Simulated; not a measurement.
# Calculated records

```cif
data_p
_symmetry_space_group_name_H-M 'P 1'
_symmetry_Int_Tables_number 1
_cell_length_a 3.2536
_cell_length_b 3.2536
_cell_length_c 32.4458
_cell_angle_alpha 90.000
_cell_angle_beta 90.000
_cell_angle_gamma 120.000
_cell_volume 297.45
loop_
_atom_site_label
_atom_site_type_symbol
_atom_site_fract_x
_atom_site_fract_y
_atom_site_fract_z
_atom_site_occupancy
P1 P 0.66667 0.33333 0.48080 1
P2 P 0.33333 0.66667 0.51920 1
_calc_subject 'The blue phosphorene monolayer under a gate'
_calc_method 'plane-wave DFT, PBE-D3(BJ), built-in PAW (and 2 further levels or steps)'
_calc_program 'unnamed code'
_calc_settings_of_one_run 'cutoff 420 eV, 90×90×1 k-mesh, Fermi-Dirac occupations, smearing width 0.02585 eV, 1 layers, stack blue phosphorene monolayer, gates one, above, added electrons 0, PAW set soft 2, distance from the layer to a gate 5 Å'
_calc_cost '12 runs, 18 min in all on 4 threads of Intel Xeon Platinum 8488C (Sapphire Rapids), shared host (the runs of this entry)'
_calc_gap_with_uncharged_gates '1.97 eV'
_calc_gate_voltage_at_10x1e13_holes_per_cm2 '-7.82 V'
_calc_fermi_level_shift_at_10x1e13_holes_per_cm2 '-0.99 eV'
_calc_gate_voltage_at_10x1e13_electrons_per_cm2 '+7.66 V'
_calc_fermi_level_shift_at_10x1e13_electrons_per_cm2 '+1.08 eV'
_calc_total_capacitance_near_8x1e13_holes_per_cm2 '2.31 µF/cm²'
_calc_mean_quantum_capacitance_near_8x1e13_electrons_per_cm2 '140 µF/cm²'
```

[Logs are printed without paths, hosts, clocks, repeated set-up lines and the standing remarks that a program may print on its own settings, such as how far it seeks lower states.]

[Hosts, paths, dates, database ids (printed as entryN), source tags and the programs' standing remarks are cut or masked in the printed files.]

[Maps of the electrostatic potential energy from the program leave out the sawtooth potential of an applied field or a dipole correction, so their vacuum need not be flat; planar profiles and work functions include it.]
